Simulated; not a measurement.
## Photoemission of amorphous Ge: cost of one run

DFT, PBEsol, plane-wave PAW, scalar-relativistic; PAW set soft_1. The cell holds 42 atoms.

input.yaml reads:

```yaml
crystal:
  lattice:
    - [10.0434948146, 0.0, 0.0]
    - [0.0, 10.0434948146, 0.0]
    - [0.0, 0.0, 10.0434948146]
  atoms:
    - { symbol: Ge, position: [1.0761301401, 0.3586618808, 0.9153894872] }
    - { symbol: Ge, position: [-0.0291372771, 0.7543434474, 0.673316689] }
    - { symbol: Ge, position: [0.4435599384, 0.4327742602, 0.6638952354] }
[... 33 atom lines left out ...]
    - { symbol: Ge, position: [0.9157493732, 1.0238214358, 0.7199871862] }
    - { symbol: Ge, position: [0.8418490019, 0.430270779, 0.9541038834] }
    - { symbol: Ge, position: [0.2721956557, 1.055775382, 0.2806483536] }
    - { symbol: Ge, position: [0.8387759147, 0.6943139588, 0.95234699] }
    - { symbol: Ge, position: [0.5610720924, 0.3577722597, 0.3117166306] }
    - { symbol: Ge, position: [0.8309523076, 0.6730129747, 0.2301013495] }
kpoints:
  mp_grid: { grid: [2, 2, 2] }
scf:
  occupations: { method: fermi_dirac, width: 0.03 }
  n_extra_bands: 29
hamiltonian:
  xc: pbesol
  pseudopotentials: { kind: paw, paw: { folder: soft_1 }, xc_functional: pbe }
output:
  forces: true
relax:
  f_tol: 0.05
  max_steps: 60
```

Command:

```console
dft run input.yaml --threads 8 --pin off --max-ram 23552MiB --backend cpu --events-out ev --progress --plain --runs-dir out
```

The cutoff in use is 420 eV. For reference, a run of the same kind (42 atoms, 1 k-point, 321 bands and 13,205 plane waves; 139 SCF cycles) took 57 s and 0.99 GiB on the same hardware.

**Question.** How long does this run take on 8 threads of Arm Neoverse V1, shared host, and how much memory does it need?

A cutoff of 420 eV is a sphere of radius 10.5 Å⁻¹, so a cell of 1013 Å³ holds about V·G³/6π² = 19,799 plane waves. At two electrons a band, the 588 electrons need 294 bands, and 29 more are carried. The run has 8 k-points, 323 bands and 19,837 plane waves. Taking the work of a cycle as k-points × spins × bands × plane waves, that is 12 times the reference, or 11 min at the reference's 139 cycles. The run needed 159 SCF cycles over 29 ionic steps, which makes it about 13 min. One copy of the wavefunctions takes 0.76 GiB at 16 bytes a coefficient, against 0.063 GiB in the reference; grids, projectors and work arrays come on top. Measured: about 13 min, with a peak of 11 GiB. The estimate holds within 25 %.

[Logs are printed without paths, hosts, clocks, repeated set-up lines and the standing remarks that a program may print on its own settings, such as how far it seeks lower states.]

[Hosts, paths, dates, database ids (printed as entryN), source tags and the programs' standing remarks are cut or masked in the printed files.]

[Maps of the electrostatic potential energy from the program leave out the sawtooth potential of an applied field or a dipole correction, so their vacuum need not be flat; work functions include it.]
